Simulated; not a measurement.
# Simulated STM of Cr monolayer on Mo(100), started ferromagnetic, part 3 of 4

Aim: Tersoff-Hamann images and vacuum spectra of Cr monolayer on Mo(100), started ferromagnetic.

Plane-wave DFT, PBE, built-in PAW (the session's first sound run).

So far, work function, upper face (eV): step 2 (relaxing the slab) 3.93.

### Step 3. Images and spectra (continued)

Level of this step: plane-wave DFT, PBE, built-in PAW; Tersoff-Hamann images.

Projected DOS per atom over height of the atomic layer and energy from the Fermi level. Layers: Mo2 Mo2 Mo2 Mo2 Mo2 Cr2 from below.

Values in states/eV, 22 rows by 6 columns, each cell a mean:
```
0.90 1.48 1.69 1.57 1.54 1.72
0.98 1.30 1.54 1.56 1.40 1.97
2.33 1.55 1.76 1.77 1.32 1.70
2.17 1.55 1.61 1.46 1.31 2.05
1.64 1.19 1.18 1.02 1.27 2.16
1.13 0.71 0.66 0.64 0.66 1.07
1.66 0.50 0.69 0.55 0.90 1.37
2.26 0.40 0.59 0.49 0.64 1.21
2.77 0.78 0.54 0.93 0.58 1.40
1.43 0.71 0.48 0.94 0.68 1.98
1.29 0.69 0.87 0.98 0.97 2.60
1.43 0.97 1.39 1.20 1.22 1.59
1.37 1.31 1.26 1.21 1.78 1.80
1.37 1.40 1.13 0.94 1.49 1.47
1.29 1.60 1.14 0.95 1.65 1.33
1.09 1.96 1.67 1.94 2.04 1.03
1.16 1.73 1.36 1.14 1.35 0.86
1.13 1.61 1.54 1.54 1.60 0.68
0.46 1.07 1.17 1.16 1.04 0.32
0.40 1.21 1.47 1.51 1.12 0.30
0.27 0.98 1.46 1.35 0.85 0.21
0.18 0.61 0.92 0.83 0.58 0.16
```
Columns: height of the atomic layer (Å) from 8.5 to 16.2 (not evenly spaced); rows upwards: energy from the Fermi level (eV) from -4.97 to 2.38.

Site moment by atom:

| atom | site moment (μB) |
| --- | --- |
| Mo1 | -0.25 |
| Mo2 | -0.25 |
| Mo3 | 0.07 |
| Mo4 | 0.07 |
| Mo5 | -0.07 |
| Mo6 | -0.07 |
| Mo7 | 0.14 |
| Mo8 | 0.14 |
| Mo9 | -0.51 |
| Mo10 | -0.51 |
| Cr11 | 2.45 |
| Cr12 | 2.45 |

Spin density in the ca plane at fractional y = 0.000, with atoms of Mo and Cr within 0.2 Å of it.

Values in e/Å³, 7 rows by 16 columns, each cell a mean:
```
 0.0  0.0  0.0  0.0  0.0  0.0  0.0  0.0  1.0  0.6  0.0  0.0  0.0  0.0  0.0  0.0
 0.0  0.0  0.0  0.0  0.0  0.0  0.0  0.0  0.1  0.1  0.0  0.0  0.0  0.0  0.0  0.0
 0.0 -0.1  0.0  0.0  0.0  0.0  0.0 -0.1 -0.1  0.0  0.0  0.0  0.0  0.0  0.0  0.0
 0.0 -0.1  0.0  0.0  0.0  0.0 -0.1 -0.1 -0.1  0.0  0.0  0.0  0.0  0.0  0.0  0.0
 0.0  0.0  0.0  0.0  0.0  0.0  0.0 -0.1  0.0  0.0  0.0  0.0  0.0  0.0  0.0  0.0
 0.0  0.0  0.0  0.0  0.0  0.0  0.0  0.0  0.2  0.1  0.0  0.0  0.0  0.0  0.0  0.0
 0.0  0.0  0.0  0.0  0.0  0.0  0.0  0.0  1.5  0.8  0.0  0.0  0.0  0.0  0.0  0.0
```
Columns run along c (16.0 Å, from fractional 0.30 to 0.95 of the cell), rows up along a (4.5 Å). Atoms in or near the plane, at fractional coordinates: Mo at (0.34, 0.50), Mo at (0.41, 0.00), Mo at (0.47, 0.50), Mo at (0.53, 0.00), Mo at (0.60, 0.50), Cr at (0.65, 0.00).

Band density in the ca plane at fractional y = 0.000, with atoms of Mo and Cr within 0.2 Å of it.

Ten steps, logarithmic in the rise over the least value, from '0' (0.000 Å⁻³) to '9' (0.058 Å⁻³), each cell a mean:
```
21111244431111344421026897643110000000000000
22222333331112343322113564432100000000000000
33333322222222222222333333221100000000000000
45555421123333222234554332221100000000000000
46677521124454321135654332211000000000000000
45677521135554321135554332211000000000000000
46677521124554321135554332211000000000000000
45666421124444221235554332221100000000000000
34444321122332222223443332221100000000000000
23223332222112233322223443332100000000000000
22222244431112344421114776542100000000000000
11111134430011344421027998743110000000000000
```
Columns run along c (16.0 Å, from fractional 0.30 to 0.95 of the cell), rows up along a (4.5 Å). Atoms in or near the plane, at fractional coordinates: Mo at (0.34, 0.50), Mo at (0.41, 0.00), Mo at (0.47, 0.50), Mo at (0.53, 0.00), Mo at (0.60, 0.50), Cr at (0.65, 0.00).

Band density in the ca plane at fractional y = 0.000, with atoms of Mo and Cr within 0.2 Å of it.

Ten steps, logarithmic in the rise over the least value, from '0' (0.00 Å⁻³) to '9' (0.55 Å⁻³), each cell a mean:
```
11122244431123445531026897542100000000000000
22223344432223344421113565322100000000000000
33444432222233332222223333221100000000000000
45666532123443322123443322211000000000000000
46777531124554321134554322111000000000000000
46777531135554321135544322111000000000000000
46777531134554321135554322111000000000000000
46777531124454321124443322211000000000000000
34555432112333322222333332211000000000000000
23333333322223333321123453321100000000000000
22222344431123445431114786432100000000000000
11111244431123445431027998642100000000000000
```
Columns run along c (16.0 Å, from fractional 0.30 to 0.95 of the cell), rows up along a (4.5 Å). Atoms in or near the plane, at fractional coordinates: Mo at (0.34, 0.50), Mo at (0.41, 0.00), Mo at (0.47, 0.50), Mo at (0.53, 0.00), Mo at (0.60, 0.50), Cr at (0.65, 0.00).

By hand: a state at energy E under a flat barrier decays with κ = 0.512 √(barrier in eV) Å⁻¹. For the window at +0.05 V the mean barrier is 3.93 − (+0.03) = 3.90 eV, so κ = 1.01 Å⁻¹ for states at the zone centre; the fit gives 1.09 Å⁻¹. It is larger, as for states with momentum along the surface, which decay faster.

Over the biases and setpoints the corrugation runs from 0.016 to 0.23 Å.

### Step 4. Another functional: hamiltonian.xc = "r2scan"

This step: plane-wave DFT, r2SCAN, built-in PAW; Tersoff-Hamann images, but for the change named below.

The geometry is kept and the functional is r2SCAN; other changes against the main runs: but for the change named below files and cutoff 420 → 500.

The input, input.yaml:

```yaml
crystal:
  lattice:
    - [4.4547727215, 0.0, 0.0]
    - [0.0, 4.4547727215, 0.0]
    - [0.0, 0.0, 24.7829545455]
  atoms:
    - { symbol: Mo, position: [0.0, 0.5, 0.3429776698] }
    - { symbol: Mo, position: [0.5, 0.0, 0.3429776698] }
    - { symbol: Mo, position: [0.0, 0.0, 0.4065294145] }
    - { symbol: Mo, position: [0.5, 0.5, 0.4065294145] }
    - { symbol: Mo, position: [0.0, 0.5, 0.46991321] }
    - { symbol: Mo, position: [0.5, 0.0, 0.46991321] }
    - { symbol: Mo, position: [0.0, 0.0, 0.5334355343] }
    - { symbol: Mo, position: [0.5, 0.5, 0.5334355343] }
    - { symbol: Mo, position: [0.0, 0.5, 0.5982912109] }
    - { symbol: Mo, position: [0.5, 0.0, 0.5982912109] }
    - { symbol: Cr, position: [0.0, 0.0, 0.652089763], spin: 3.0 }
    - { symbol: Cr, position: [0.5, 0.5, 0.652089763], spin: 3.0 }
magnetization:
  spin_polarized: true
kpoints:
  mp_grid: { grid: [14, 14, 1] }
hamiltonian:
  xc: r2scan
scf:
  occupations: { method: fermi_dirac, width: 0.05 }
  convergence: { dr2_threshold: 1.0e-09 }
  n_extra_bands: 25
efield:
  axis: 3
  dipole_correction: true
  ramp_position: 0.97
  ramp_width: 0.06
output:
  band_densities: [{ e_range: [-0.4, 0] }, { e_range: [0, 0.4] }]
  write_potential: true
  write_density: true
  volumetric_format: npy
```

Command:

```sh
dft run input.yaml --threads 4 --pin off --max-ram 12288MiB --backend cpu --events-out ev --progress --plain --runs-dir out
```

Numbers of over 12 decimals in the logs are rounded to 6 here.

The log of the run:

```text
[...]
Crystal: 12 atoms, lattice volume = 491.818 Å³
Basis set: ecut = 500 eV, 12471 PW (Γ), exchange–correlation on 144×144×768 points (64 copies of the dense FFT grid, shifted against one another)
Bands: 109, of which v1, the nominal top of the filled ones, is band 84 counted from 1 (83 counted from 0)
Symmetry: 16 space group operations
k-points: 36 of 196
[...]
Starting moments: Σ|m| = 6 μB on 2 of 12 sites
[...]
SCF iter   1: F=—  HF=-56440.685579 eV  |F-HF|=—  |Δ(HF+E_count)|=         —  Δρ=4.01e-2 (↑4.01e-2 ↓3.55e-2)  dr2=1.03e2  dr2_τ=2.87e-1  dr2_m=2.24e-1  M=4.069 μB ∫|m|=6.731 μB  β_m=0.93  ethr=3.10e-3  p=-0.000 e·Å  D=-9.16e-7 V/Å  ΔV_dip=0.00 eV  dr2_dipole=8.69e0  V_vac-E_F(+/−)=6.11/6.11 eV  ⟨swp⟩=9.6  Hψ=39554  notcnv=0  defer=10
[...]
SCF iter  29: F=-56433.105333 eV  HF=-56433.105333 eV  |F-HF|=3.13e-10  |Δ(HF+E_count)|=   1.04e-9  Δρ=1.91e-7 (↑1.91e-7 ↓1.72e-7)  dr2=4.46e-10  dr2_τ=1.85e-11  dr2_m=1.35e-10  M=2.503 μB ∫|m|=13.590 μB  ethr=1.00e-12  p=-0.029 e·Å  D=-1.07e-2 V/Å  ΔV_dip=0.27 eV  dr2_dipole=1.97e-10  V_vac-E_F(+/−)=4.00/3.73 eV  ⟨swp⟩=10.5  Hψ=37254  notcnv=0
SCF 1 converged in 29 iterations: F = -56433.105333 eV  dr2 = 4.46e-10
[...]
this state was not tested for a lower state beside it, because the mixer in use, unlike msr1, does not test its closes by its own steps (another_mixer; see scf.mixing.algorithm and scf.lower_state_search)
SCF converged after 29 iterations
Magnetization: 2.5034 μB (85.2517 up, 82.7483 down)
Absolute magnetization: 13.5909 μB (∫|ρ↑−ρ↓|, with the PAW one-centre terms)
[...]
Per-site moments (μB) at R_I (Å): [(-1.005243, 1.125292), (-1.005243, 1.125292), (0.333582, 1.124301), (0.333582, 1.124301), (-0.230970, 1.124301), (-0.230970, 1.124301), (0.305372, 1.125118), (0.305372, 1.125118), (-0.865773, 1.070825), (-0.865773, 1.070825), (2.956286, 1.070825), (2.956286, 1.070825)]
Free energy (F): -56433.105333 eV
[...]
Internal energy: -56433.027366 eV  (E = F + TS)
E sigma→0 (E₀):  -56433.066350 eV
Entropy (-TS):   -0.077967 eV (-6.497 meV/atom)
Fermi energy:    5.210734 eV
Dipole field:    D = -0.010713 V/Å  (p = -0.029118 e·Å, saw-weighted, corrected)
Work function:   Φ+ = 3.9955 eV   Φ− = 3.7300 eV
[...]
--- Band table (eV; the first three rows and the last of 72) ---
  k-point 0 ↑: bands = [... 80 lower, 4.4153, 4.7671, 4.8338, 4.8338, 5.2308, 5.4773, 5.5113, 5.5691, ... 21 higher]
  k-point 1 ↑: bands = [... 80 lower, 4.6311, 4.6637, 4.7325, 4.8378, 5.1057, 5.1914, 5.5243, 5.5626, ... 21 higher]
  k-point 2 ↑: bands = [... 80 lower, 4.5680, 4.7252, 4.8192, 4.8363, 4.8481, 4.9849, 5.5417, 5.6158, ... 21 higher]
  k-point 35 ↓: bands = [... 80 lower, 5.2188, 5.2188, 5.5906, 5.5906, 5.6312, 5.6312, 6.2706, 6.2706, ... 21 higher]
--- Band densities, each state counted as filled ---
  window                                       electrons  max residual (eV)  cut levels
  e_range: [-0.4, 0]                 1.591837 + 1.698980             3.7e-6           0
  e_range: [0, 0.4]                  2.387755 + 1.622449             9.3e-6           0
```

It took 5.4 min on 4 threads of Intel Xeon 6975P-C (Granite Rapids), shared host; peak memory 6 GiB; 21 min of CPU time.

This step gave:

| Quantity | Value |
| --- | --- |
| energy at zero smearing | -56433.0663 eV |
| total moment | 2.503 μB |
| work function, upper face | 3.996 eV |
| work function, lower face | 3.730 eV |
| dipole along the normal | -0.02912 e·Å |
| decay constant at -0.4 V | 1.067 Å⁻¹ |
| decay constant at +0.4 V | 1.152 Å⁻¹ |
| step between the vacuum levels | 0.2655 eV |

Tip height over the top atom over a1 and a2. Constant current at the density 3.131e-04 e/Å^3, sample bias -0.4 V.

Values in Å, 12 rows by 16 columns, each cell a mean:
```
3.06 3.05 3.04 3.02 3.00 2.97 2.96 2.95 2.95 2.95 2.96 2.98 3.00 3.02 3.04 3.06
3.04 3.03 3.02 3.01 2.99 2.98 2.97 2.96 2.96 2.96 2.97 2.98 2.99 3.01 3.02 3.04
3.00 3.00 3.00 2.99 2.99 2.99 2.99 2.99 3.00 2.99 2.99 2.99 2.99 2.99 3.00 3.00
2.97 2.97 2.98 2.98 2.99 3.00 3.01 3.02 3.03 3.02 3.01 3.00 2.99 2.98 2.98 2.97
2.95 2.95 2.96 2.98 3.00 3.02 3.04 3.05 3.06 3.05 3.04 3.02 2.99 2.98 2.96 2.95
2.94 2.95 2.96 2.98 3.00 3.02 3.05 3.06 3.07 3.06 3.05 3.02 3.00 2.97 2.96 2.95
2.95 2.95 2.96 2.98 3.00 3.02 3.04 3.06 3.06 3.05 3.04 3.02 3.00 2.97 2.96 2.95
2.96 2.96 2.97 2.98 2.99 3.01 3.02 3.04 3.04 3.03 3.02 3.01 2.99 2.98 2.97 2.96
3.00 2.99 2.99 2.99 2.99 2.99 3.00 3.00 3.00 3.00 3.00 2.99 2.99 2.99 2.99 2.99
3.03 3.02 3.01 3.00 2.99 2.98 2.98 2.97 2.97 2.97 2.98 2.98 2.99 3.00 3.01 3.02
3.06 3.05 3.04 3.02 2.99 2.98 2.96 2.95 2.95 2.95 2.96 2.98 3.00 3.02 3.04 3.05
3.07 3.06 3.05 3.02 3.00 2.97 2.96 2.95 2.94 2.95 2.96 2.98 3.00 3.02 3.05 3.06
```
Columns: a1 from 0 to 0.944; rows upwards: a2 from 0 to 0.944.

Tip height over the top atom over a1 and a2. Constant current at the density 4.092e-04 e/Å^3, sample bias -0.4 V, tip polarisation 0.4 along the up spin.

Values in Å, 12 rows by 16 columns, each cell a mean:
```
3.08 3.07 3.05 3.02 2.99 2.97 2.94 2.93 2.92 2.93 2.94 2.97 3.00 3.03 3.05 3.07
3.05 3.04 3.03 3.01 2.99 2.97 2.96 2.95 2.95 2.95 2.96 2.97 2.99 3.01 3.03 3.05
3.00 3.00 3.00 2.99 2.99 2.99 2.99 2.99 2.99 2.99 2.99 2.99 2.99 2.99 3.00 3.00
2.96 2.97 2.97 2.98 2.99 3.00 3.02 3.03 3.03 3.03 3.02 3.00 2.99 2.98 2.97 2.97
2.93 2.93 2.95 2.97 3.00 3.02 3.05 3.07 3.07 3.06 3.05 3.02 2.99 2.97 2.95 2.93
2.91 2.92 2.94 2.97 3.00 3.03 3.06 3.08 3.08 3.08 3.06 3.03 3.00 2.96 2.94 2.92
2.92 2.93 2.94 2.97 3.00 3.03 3.05 3.07 3.08 3.07 3.05 3.02 2.99 2.97 2.94 2.93
2.95 2.95 2.96 2.97 2.99 3.01 3.03 3.05 3.05 3.04 3.03 3.01 2.99 2.97 2.96 2.95
2.99 2.99 2.99 2.99 2.99 2.99 3.00 3.00 3.00 3.00 3.00 2.99 2.99 2.99 2.99 2.99
3.03 3.03 3.02 3.00 2.99 2.98 2.97 2.97 2.96 2.97 2.97 2.98 2.99 3.00 3.02 3.03
3.07 3.06 3.05 3.02 2.99 2.97 2.95 2.93 2.93 2.93 2.95 2.97 3.00 3.02 3.05 3.07
3.08 3.08 3.06 3.03 3.00 2.96 2.94 2.92 2.91 2.92 2.94 2.97 3.00 3.03 3.06 3.08
```
Columns: a1 from 0 to 0.944; rows upwards: a2 from 0 to 0.944.

Tip height over the top atom over a1 and a2. Constant current at the density 3.756e-04 e/Å^3, sample bias +0.4 V.

Values in Å, 12 rows by 16 columns, each cell a mean:
```
3.08 3.08 3.06 3.03 2.99 2.96 2.94 2.92 2.92 2.92 2.94 2.97 3.00 3.03 3.06 3.08
3.06 3.05 3.03 3.01 2.99 2.97 2.95 2.95 2.94 2.95 2.96 2.97 2.99 3.01 3.04 3.05
3.00 3.00 3.00 2.99 2.98 2.99 2.99 2.99 2.99 2.99 2.99 2.98 2.99 2.99 3.00 3.00
2.96 2.96 2.97 2.98 2.99 3.00 3.02 3.03 3.04 3.03 3.02 3.00 2.99 2.97 2.97 2.96
2.92 2.93 2.94 2.97 3.00 3.03 3.05 3.07 3.08 3.07 3.05 3.02 2.99 2.96 2.94 2.93
2.91 2.92 2.93 2.96 3.00 3.04 3.07 3.09 3.09 3.08 3.06 3.03 3.00 2.96 2.93 2.91
2.92 2.92 2.94 2.97 3.00 3.03 3.06 3.08 3.08 3.08 3.06 3.03 2.99 2.96 2.94 2.92
2.94 2.95 2.96 2.97 2.99 3.01 3.04 3.05 3.06 3.05 3.03 3.01 2.99 2.97 2.95 2.95
2.99 2.99 2.99 2.98 2.99 2.99 3.00 3.00 3.00 3.00 3.00 2.99 2.98 2.99 2.99 2.99
3.04 3.03 3.02 3.00 2.99 2.97 2.97 2.96 2.96 2.96 2.97 2.98 2.99 3.00 3.02 3.03
3.08 3.07 3.05 3.02 2.99 2.96 2.94 2.93 2.92 2.93 2.94 2.97 3.00 3.03 3.05 3.07
3.09 3.08 3.06 3.03 3.00 2.96 2.93 2.91 2.91 2.92 2.93 2.96 3.00 3.04 3.07 3.09
```
Columns: a1 from 0 to 0.944; rows upwards: a2 from 0 to 0.944.

Tip height over the top atom over a1 and a2. Constant current at the density 4.932e-04 e/Å^3, sample bias +0.4 V, tip polarisation 0.4 along the up spin.

Ten even steps from '_' (2.87 Å) to '@' (3.12 Å):
```
@@@@%%##**==::..______..::==**##%%@@
%%%%%%**++==--::......::--==++**%%%%
####****++==----::::::----==++****##
****++++======================++++**
============++++******++++==========
::::----==++****######****++==----::
....::--==++**%%%%%%%%%%**++==--::..
____..::==**##%%@@@@@@%%##**==::..__
____..::==**##%%@@@@@@%%##**==::..__
____..::==**##%%@@@@@@%%##**==::..__
....::--==++**%%%%%%%%%%**++==--::..
::::----==++****######****++==----::
============++++******++++==========
****++++======================++++**
####****++==----::::::----==++****##
%%%%%%**++==--::......::--==++**%%%%
@@@@%%##**==::..______..::==**##%%@@
@@@@%%##**==::..______..::==**##%%@@
```
Columns: a1 from 0 to 0.944; rows upwards: a2 from 0 to 0.944.

Site moment by atom:

| atom | site moment (μB) |
| --- | --- |
| Mo1 | -1.01 |
| Mo2 | -1.01 |
| Mo3 | 0.33 |
| Mo4 | 0.33 |
| Mo5 | -0.23 |
| Mo6 | -0.23 |
| Mo7 | 0.31 |
| Mo8 | 0.31 |
| Mo9 | -0.87 |
| Mo10 | -0.87 |
| Cr11 | 2.96 |
| Cr12 | 2.96 |

The work function comes to 4.00 eV, +0.07 eV from the first level.

[end of part 3 of 4]

[Logs are printed without paths, hosts, clocks, repeated set-up lines and the standing remarks that a program may print on its own settings, such as how far it seeks lower states.]

[Hosts, paths, dates, database ids (printed as entryN), source tags and the programs' standing remarks are cut or masked in the printed files.]
